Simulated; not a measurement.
Computed results, one entry a study.

### Slab bands of bismuthene, 6 layers

The cell holds 12 atoms: 12 Bi. Cell: a = 4.440 Å, b = 4.440 Å, c = 38.209 Å, α = 90.0°, β = 90.0°, γ = 120.0°. Vacuum lies along c.

```
Bi
1.0
     4.43991    0.00000    0.00000
    -2.21995    3.84507    0.00000
     0.00000    0.00000   38.20888
Bi
12
Direct
  0.66667 0.33333 0.22246
  0.33333 0.66667 0.26485
  0.00000 0.00000 0.32545
  0.66667 0.33333 0.36803
  0.33333 0.66667 0.42759
  0.00000 0.00000 0.47043
  0.66667 0.33333 0.52957
  0.33333 0.66667 0.57241
  0.00000 0.00000 0.63197
  0.66667 0.33333 0.67455
  0.33333 0.66667 0.73515
  0.00000 0.00000 0.77754
```

```
method                                                            : plane-wave DFT, LDA, built-in PAW (and 1 further level or step)
program                                                           : unnamed code
settings of one run                                               : cutoff 420 eV, 12×12×1 k-mesh, smearing width 0.05 eV, surface bismuthene, 6 layers
cost                                                              : 5 runs, 69 min in all on 4 threads of Arm Neoverse V2, shared host (the runs of this entry)
notes                                                             : The program’s warnings: xc potential rough in thin density. Levels are listed where the outer two layers of both faces together hold 0.3 more of the projected weight than an even spread would give them (0.9 at most); these levels are without spin-orbit coupling; free-electron-like surface states are only partly caught by such projections, and levels that are merely confined by the slab can pass too. The slab has an inversion centre, so with spin-orbit coupling every level stays doubly degenerate, and a Rashba splitting of one face can’t be read off as a split pair. [rest of the remark cut]
work function                                                     : 4.28 eV
surface-weighted level nearest the Fermi level at the zone centre : -0.393 eV
```

2 levels at the symmetry points, from 3 eV under the Fermi level to 2.0 eV over it, pass the bound for weight on the outer layers; the nearest lies at -0.39 eV at Γ. Atoms moved by up to 2.1 Å in the relaxation, so the end structure is to be read from its coordinates and not from the name.

[Logs are printed without paths, hosts, clocks, repeated set-up lines and the standing remarks that a program may print on its own settings, such as how far it seeks lower states.]

[Hosts, paths, dates, database ids (printed as entryN), source tags and the programs' standing remarks are cut or masked in the printed files.]

[Maps of the electrostatic potential energy from the program leave out the sawtooth potential of an applied field or a dipole correction, so their vacuum need not be flat; planar profiles and work functions include it.]
